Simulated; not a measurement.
# C on Pd(100): change of the work function, part 2 of 2

Wanted: Δφ(θ) for C/Pd(100), starting from the hollow site.

Plane-wave DFT, PBE-D3(BJ), built-in PAW.

So far, work function, upper face (eV): step 2 (the clean slab) 5.09; step 3 (37 atoms, coverage 0.111 ML, cell 3x3) 5.14; step 4 (17 atoms, coverage 0.25 ML, cell 2x2) 5.19; step 5 (18 atoms, coverage 0.5 ML, cell 2x2) 5.03.

In doubt: Bader basins on short bonds can need a finer grid (step 6), which would bear on Bader charges.

## (6) Adsorbate added, k-mesh 11×11×1, coverage 1 ML

System of this step: Pd4C (C/Pd(100)). The cell holds 5 atoms: 4 Pd and 1 C. Cell: a = 2.751 Å, b = 2.751 Å, c = 24.770 Å, α = 90.0°, β = 90.0°, γ = 90.0°. Vacuum lies along c.

input.yaml

```yaml
crystal:
  lattice:
    - [2.7506453788, 0.0, 0.0]
    - [0.0, 2.7506453788, 0.0]
    - [0.0, 0.0, 24.7697622421]
  atoms:
    - { symbol: Pd, position: [0.5, 0.5, 0.363346241] }
    - { symbol: Pd, position: [0.0, 0.0, 0.4418694008] }
    - { symbol: Pd, position: [0.5, 0.5, 0.5208726879] }
    - { symbol: Pd, position: [0.0, 0.0, 0.5996639537] }
    - { symbol: C, position: [0.5, 0.5, 0.636653759] }
kpoints:
  mp_grid: { grid: [11, 11, 1] }
hamiltonian:
  xc: pbe
  dispersion: d3bj
scf:
  occupations: { method: fermi_dirac, width: 0.1 }
  convergence: { dr2_threshold: 1.0e-08 }
efield:
  axis: 3
  dipole_correction: true
  ramp_position: 0.97
  ramp_width: 0.06
relax:
  f_tol: 0.02
  max_steps: 60
  constraints: [{ sites: [0, 1] }]
output:
  bader: true
  write_potential: true
  write_density: true
  volumetric_format: npy
```

Launch:

```bash
dft run input.yaml --threads 4 --pin off --max-ram 12288MiB --backend cpu --events-out ev --progress --plain --runs-dir out
```

It took 78 s on 4 threads of Arm Neoverse V1, shared host; peak memory 0.54 GiB; 5.1 min of CPU time.

The steps of the relaxation:

```tsv
step	energy less that of the first step (eV)	largest force component (eV/Å)
1	0.0000	1.2221
2	-0.0585	0.4615
3	-0.0928	0.2716
4	-0.1183	0.1541
5	-0.1302	0.0512
6	-0.1323	0.0378
7	-0.1354	0.0614
8	-0.1411	0.1522
9	-0.1678	0.4099
10	-0.2741	1.0658
11	-0.5029	1.7673
12	-0.8598	1.6382
13	-1.0737	0.8420
14	-1.0921	0.6863
15	-1.1156	0.0674
16	-1.1159	0.0074
```

The run keeps the 8 symmetry operations that it works with, so distortions that break them were not tested.

The atoms that moved most (Å):

```tsv
atom	dx	dy	dz	length
C5	0.000	0.000	-0.868	0.868
Pd4	0.000	0.000	0.665	0.665
Pd3	0.000	0.000	0.097	0.097
```

Final coordinates:

```xyz
5
Lattice="2.7506 0.0000 0.0000 0.0000 2.7506 0.0000 0.0000 0.0000 24.7698" Properties=species:S:1:pos:R:3
Pd    1.3753    1.3753    9.0000
Pd    0.0000    0.0000   10.9450
Pd    1.3753    1.3753   12.9988
Pd    0.0000    0.0000   15.5184
C     1.3753    1.3753   14.9021
```

Running mean over 1.945 Å of the planar mean; the ramp of the sawtooth is left out. Electron's electrostatic potential energy less the Fermi level against z:

```tsv
z (Å)	electron's electrostatic potential energy less the Fermi level (eV)
4	5.11
5	5.10
6	5.07
7	4.54
8	-1.65
9	-8.03
10	-8.40
11	-8.48
12	-7.93
13	-8.94
14	-7.91
15	-13.4
16	-9.80
17	1.75
18	4.37
19	4.54
20	4.55
21	4.55
```

The relaxation took 16 steps and lowered the energy by 1.1 eV; the largest force on the free atoms ends at 0.0074 eV/Å.

The covered face has 4.55 eV, -0.55 eV against the clean one; the bare back face has moved by +0.01 eV, a measure of how thin the slab is. The added atoms end 0.6 Å under the highest substrate atom on average, so this is no overlayer any more.

## (7) Work function against coverage

This step: plane-wave DFT, PBE-D3(BJ), built-in PAW; work function against coverage.

The runs are now put side by side.

This step gave:

```yaml
work_function_of_the_clean_face: 5.095 eV
largest_change_of_the_work_function: -0.5457 eV
```

Table of work function of the covered face by coverage:

```tsv
coverage (adsorbates/nm²)	work function of the covered face (eV)
0.00	5.09
1.47	5.14
3.30	5.19
6.61	5.03
13.22	4.55
```

The dipole per adsorbate comes from the change of the cell's dipole. Coverage, by row:

```tsv
coverage (1/nm²)	coverage (ML)	work function (eV)	change (eV)	dipole per adsorbate, positive end outwards (debye)	mean height of the added atoms over the highest substrate atom (Å)
1.468	0.1111	5.14	0.04499	-0.086	-0.02975
3.304	0.25	5.193	0.09859	-0.081	-0.02823
6.608	0.5	5.025	-0.06961	0.018	-0.3718
13.22	1	4.549	-0.5457	0.112	-0.6163
```

## (8) The slab at 0.25 ML, atoms frozen

This step: plane-wave DFT, PBE-D3(BJ), built-in PAW.

System of this step: Pd16C (C/Pd(100)). The cell holds 17 atoms: 16 Pd and 1 C. Its edges and angles: a = 5.501 Å, b = 5.501 Å, c = 24.770 Å, α = 90.0°, β = 90.0°, γ = 90.0°. Vacuum lies along c.

To see where the charge goes, the covered slab, the bare substrate and the adsorbate layer are each run at the same frozen positions and on the same grid.

input.yaml

```yaml
crystal:
  lattice:
    - [5.5012907576, 0.0, 0.0]
    - [0.0, 5.5012907576, 0.0]
    - [0.0, 0.0, 24.7697622421]
  atoms:
    - { symbol: Pd, position: [0.25, 0.25, 0.363346241] }
    - { symbol: Pd, position: [0.0, 0.0, 0.4418694008] }
    - { symbol: Pd, position: [0.25, 0.25, 0.5213963404] }
    - { symbol: Pd, position: [-0.0041666844, -0.0041666844, 0.6042157534] }
    - { symbol: Pd, position: [0.25, 0.75, 0.363346241] }
    - { symbol: Pd, position: [0.0, 0.5, 0.4418694008] }
    - { symbol: Pd, position: [0.25, 0.75, 0.5206400868] }
    - { symbol: Pd, position: [-0.0041666844, 0.5041666844, 0.6042157534] }
    - { symbol: Pd, position: [0.75, 0.25, 0.363346241] }
    - { symbol: Pd, position: [0.5, 0.0, 0.4418694008] }
    - { symbol: Pd, position: [0.75, 0.25, 0.5206400868] }
    - { symbol: Pd, position: [0.5041666844, -0.0041666844, 0.6042157534] }
    - { symbol: Pd, position: [0.75, 0.75, 0.363346241] }
    - { symbol: Pd, position: [0.5, 0.5, 0.4418694008] }
    - { symbol: Pd, position: [0.75, 0.75, 0.5227433133] }
    - { symbol: Pd, position: [0.5041666844, 0.5041666844, 0.6042157534] }
    - { symbol: C, position: [0.25, 0.25, 0.6030761509] }
kpoints:
  mp_grid: { grid: [6, 6, 1] }
hamiltonian:
  xc: pbe
  dispersion: d3bj
scf:
  occupations: { method: fermi_dirac, width: 0.1 }
  convergence: { dr2_threshold: 1.0e-08 }
efield:
  axis: 3
  dipole_correction: true
  ramp_position: 0.97
  ramp_width: 0.06
output:
  write_potential: true
  write_density: true
  volumetric_format: npy
```

Elapsed: 65 s, on 4 threads; peak memory 3.1 GiB.

This step gave:

```yaml
energy_at_zero_smearing: -111818.6115 eV
work_function_upper_face: 5.193 eV
work_function_lower_face: 5.093 eV
dipole_along_the_normal: -0.01681 e·Å
step_between_the_vacuum_levels: 0.1005 eV
```

The work function of the upper face is 5.19 eV.

## (9) The substrate of the 0.25 ML cell alone

System of this step: C/Pd(100), substrate alone, atoms held. The cell holds 16 atoms: 16 Pd. Its edges and angles: a = 5.501 Å, b = 5.501 Å, c = 24.770 Å, α = 90.0°, β = 90.0°, γ = 90.0°. Vacuum lies along c.

The second part, atoms unmoved.

Changes to input.yaml since step 8:

```diff
@@ -22,3 +22,2 @@
     - { symbol: Pd, position: [0.5041666844, 0.5041666844, 0.6042157534] }
-    - { symbol: C, position: [0.25, 0.25, 0.6030761509] }
 kpoints:
```

Elapsed: 67 s, on 4 threads; peak memory 3 GiB; 4.3 min of CPU time.

Numbers from this step:

```yaml
energy_at_zero_smearing: -111567.2302 eV
work_function_upper_face: 5.099 eV
dipole_along_the_normal: -0.001798 e·Å
```

The work function of the upper face is 5.10 eV.

## (10) The adsorbate layer of the 0.25 ML cell alone

System of this step: C/Pd(100), adsorbate layer alone, atoms held. The cell holds 1 atom: 1 C. Its edges and angles: a = 5.501 Å, b = 5.501 Å, c = 24.770 Å, α = 90.0°, β = 90.0°, γ = 90.0°. Vacuum lies along c.

The third part; a free layer of atoms may carry a moment, so spin is on.

input.yaml, the sections that differ from step 9:

```yaml
crystal:
  lattice:
    - [5.5012907576, 0.0, 0.0]
    - [0.0, 5.5012907576, 0.0]
    - [0.0, 0.0, 24.7697622421]
  atoms:
    - { symbol: C, position: [0.25, 0.25, 0.6030761509], spin: 1.0 }
magnetization:
  spin_polarized: true
# kpoints, hamiltonian, scf, efield, output: as in step 9
```

Elapsed: 8 s, on 4 threads; peak memory 0.83 GiB.

This step gave:

```yaml
energy_at_zero_smearing: -243.0501 eV
total_moment: 2.000 μB
site_moments: 1.975 μB
work_function_upper_face: 6.038 eV
dipole_along_the_normal: 7.79e-7 e·Å
```

Site moment by atom:

```tsv
atom	site moment (μB)
C1	1.98
```

The free layer carries a moment of 2.0 μB a cell.

## (11) Where the charge went at 0.25 ML

This step: plane-wave DFT, PBE-D3(BJ), built-in PAW; density difference on adsorption.

The densities of the parts are taken from that of the whole and averaged over planes; the first moment of what is left gives the step in the potential.

This step gave:

- largest charge moved: -0.001334 e/Å²
- potential step from the moved charge: 0.08945 eV

The electron density difference oscillates, so the rows of the table below give means over windows of 0.5 Å about each position, cut where the curve ends. Its maxima inside the range that stand out by 2 % of the span (Å: e/Å³): 10.60: 0.00204, 11.28: 0.00264, 12.52: 0.00631, 13.21: 0.00606, 14.04: 1.3e-4, 14.59: -0.00101, 15.27: 0.00129, 15.83: 0.00159. Its minima: 9.63: -3.2e-4, 10.87: -0.00243, 12.11: -0.00293, 12.94: -0.00760, 13.62: -0.00249, 14.45: -0.00143, 15.00: -0.00253, 15.55: 9.0e-4.

Planar mean, whole system less its parts. The electron density difference by z; means over each step:

```tsv
z (Å)	electron density difference (e/Å³)
5.0	3.3e-7
5.5	8.2e-7
6.0	1.7e-6
6.5	2.0e-6
7.0	-3.6e-6
7.5	-3.1e-5
8.0	-7.3e-5
8.5	3.7e-5
9.0	1.8e-5
9.5	-2.0e-4
10.0	3.4e-5
10.5	0.00121
11.0	-8.1e-4
11.5	0.00112
12.0	-0.00224
12.5	0.00273
13.0	-0.00133
13.5	-1.1e-4
14.0	-4.0e-4
14.5	-0.00109
15.0	-0.00137
15.5	0.00114
16.0	0.00124
16.5	2.7e-4
17.0	-5.0e-5
17.5	-5.1e-5
18.0	-2.3e-5
18.5	-8.7e-6
19.0	-2.9e-6
19.5	-9.4e-7
20.0	-3.0e-7
```

The electrons moved below z oscillates, so the rows of the table below give means over windows of 0.5 Å about each position, cut where the curve ends. Its maxima inside the range that stand out by 2 % of the span (Å: e/Å²): 10.73: 5.4e-4, 11.56: 7.4e-4, 12.66: 0.00119, 13.35: 8.5e-4, 16.65: 7.1e-5. Its minima: 9.91: -1.7e-4, 11.01: -1.2e-4, 12.25: -6.1e-4, 13.07: -3.6e-4, 15.14: -0.00133.

Planar mean, whole system less its parts. The electrons moved below z by z; means over each step:

```tsv
z (Å)	electrons moved below z (e/Å²)
4.5	6.2e-8
5.0	1.8e-7
5.5	4.9e-7
6.0	1.2e-6
6.5	2.1e-6
7.0	1.8e-6
7.5	-7.4e-6
8.0	-3.7e-5
8.5	-4.6e-5
9.0	-2.5e-5
9.5	-7.3e-5
10.0	-1.4e-4
10.5	2.7e-4
11.0	1.1e-4
11.5	5.9e-4
12.0	-2.2e-6
12.5	2.5e-4
13.0	1.0e-4
13.5	4.8e-4
14.0	6.2e-6
14.5	-3.5e-4
15.0	-0.00111
15.5	-9.0e-4
16.0	-2.6e-4
16.5	4.7e-5
17.0	5.5e-5
17.5	2.6e-5
18.0	9.6e-6
18.5	3.3e-6
19.0	9.9e-7
19.5	2.3e-7
20.0	-2.4e-9
```

## (12) A changed input

This step: plane-wave DFT, PBE-D3(BJ), built-in PAW.

System of this step: Pd4C (C/Pd(100)). The cell holds 5 atoms: 4 Pd and 1 C. Cell: a = 2.751 Å, b = 2.751 Å, c = 24.770 Å, α = 90.0°, β = 90.0°, γ = 90.0°. Vacuum lies along c.

An input spoilt on purpose, to show how the run answers: it repeats the earlier run at 1 ML with output.bader from bader to Bader, and scf.max_iter set to 80; its output block differs too.

input.yaml

```yaml
crystal:
  lattice:
    - [2.7506453788, 0.0, 0.0]
    - [0.0, 2.7506453788, 0.0]
    - [0.0, 0.0, 24.7697622421]
  atoms:
    - { symbol: Pd, position: [0.5, 0.5, 0.363346241] }
    - { symbol: Pd, position: [0.0, 0.0, 0.4418694008] }
    - { symbol: Pd, position: [0.5, 0.5, 0.5208726879] }
    - { symbol: Pd, position: [0.0, 0.0, 0.5996639537] }
    - { symbol: C, position: [0.5, 0.5, 0.636653759] }
kpoints:
  mp_grid: { grid: [11, 11, 1] }
hamiltonian:
  xc: pbe
  dispersion: d3bj
scf:
  occupations: { method: fermi_dirac, width: 0.1 }
  convergence: { dr2_threshold: 1.0e-08 }
  max_iter: 80
efield:
  axis: 3
  dipole_correction: true
  ramp_position: 0.97
  ramp_width: 0.06
relax:
  f_tol: 0.02
  max_steps: 60
  constraints: [{ sites: [0, 1] }]
output:
  Bader: true
  write_potential: true
  write_density: true
  volumetric_format: npy
```

Elapsed: 0.02 s, on 4 threads; peak memory 0.023 GiB.

The program refused the input before any cycle.

The program's message: “Error: YAML parse error: error: line 31 column 3: unknown field `Bader`, expected one of write_density, write_potential, write_potential_components, volumetric_format, write_bands, fatbands, populatio …”

A key was misspelt on purpose.

## (13) The same run with other settings

System of this step: Pd(100). The cell holds 4 atoms: 4 Pd. Cell: a = 2.751 Å, b = 2.751 Å, c = 23.835 Å, α = 90.0°, β = 90.0°, γ = 90.0°. Vacuum lies along c.

Another changed input: it repeats the earlier run at 0 ML with kpoints.mp_grid.grid from [11, 11, 1] to [4, 4, 1] and scf.lower_state_search to standard.

input.yaml, the sections that differ from step 12:

```yaml
crystal:
  lattice:
    - [2.7506453788, 0.0, 0.0]
    - [0.0, 2.7506453788, 0.0]
    - [0.0, 0.0, 23.835]
  atoms:
    - { symbol: Pd, position: [0.5, 0.5, 0.3775959723] }
    - { symbol: Pd, position: [0.0, 0.0, 0.4591986574] }
    - { symbol: Pd, position: [0.5, 0.5, 0.5408013426] }
    - { symbol: Pd, position: [0.0, 0.0, 0.6224040277] }
kpoints:
  mp_grid: { grid: [4, 4, 1] }
scf:
  occupations: { method: fermi_dirac, width: 0.1 }
  convergence: { dr2_threshold: 1.0e-08 }
  lower_state_search: standard
output:
  write_potential: true
  write_density: true
  volumetric_format: npy
# hamiltonian, efield, relax: as in step 12
```

Run time: 5.4 s. Hardware: 4 threads; peak memory 0.44 GiB; 20 s of CPU time.

```tsv
quantity	this run	earlier run	difference
work function, upper face (eV)	4.937	5.095	-0.16
```

It moves by -0.158 eV.

The change shows in the results, which are not taken further.

## (14) Summary of results

| Quantity | Value |
| --- | --- |
| work function of the clean face | 5.09 eV |
| work function at 0.11 ML | 5.14 eV |
| work function at 0.25 ML | 5.19 eV |
| work function at 0.5 ML | 5.03 eV |
| work function at 1 ML | 4.55 eV |
| dipole per adsorbate at 0.11 ML, positive end outwards | -0.09 D |
| step of the potential from the moved charge at 0.25 ML, upper less lower side, atoms held | 0.0894 eV |

What this shows: At the lowest coverage C changes the work function of Pd(100) by under 0.15 eV, within the error of so thin a slab; the largest change, -0.55 eV, comes at higher coverage. At some coverage the adsorbate ends level with or under the highest substrate atom. The slab has 4 layers, at the tabulated experimental lattice constant, one starting site was run, and quantum-size effects of a slab this thin can reach one or two tenths of an eV.

[Logs are printed without paths, hosts, clocks, repeated set-up lines and the standing remarks that a program may print on its own settings, such as how far it seeks lower states.]

[Hosts, paths, dates, database ids (printed as entryN), source tags and the programs' standing remarks are cut or masked in the printed files.]

[Maps of the electrostatic potential energy from the program leave out the sawtooth potential of an applied field or a dipole correction, so their vacuum need not be flat; planar profiles and work functions include it.]
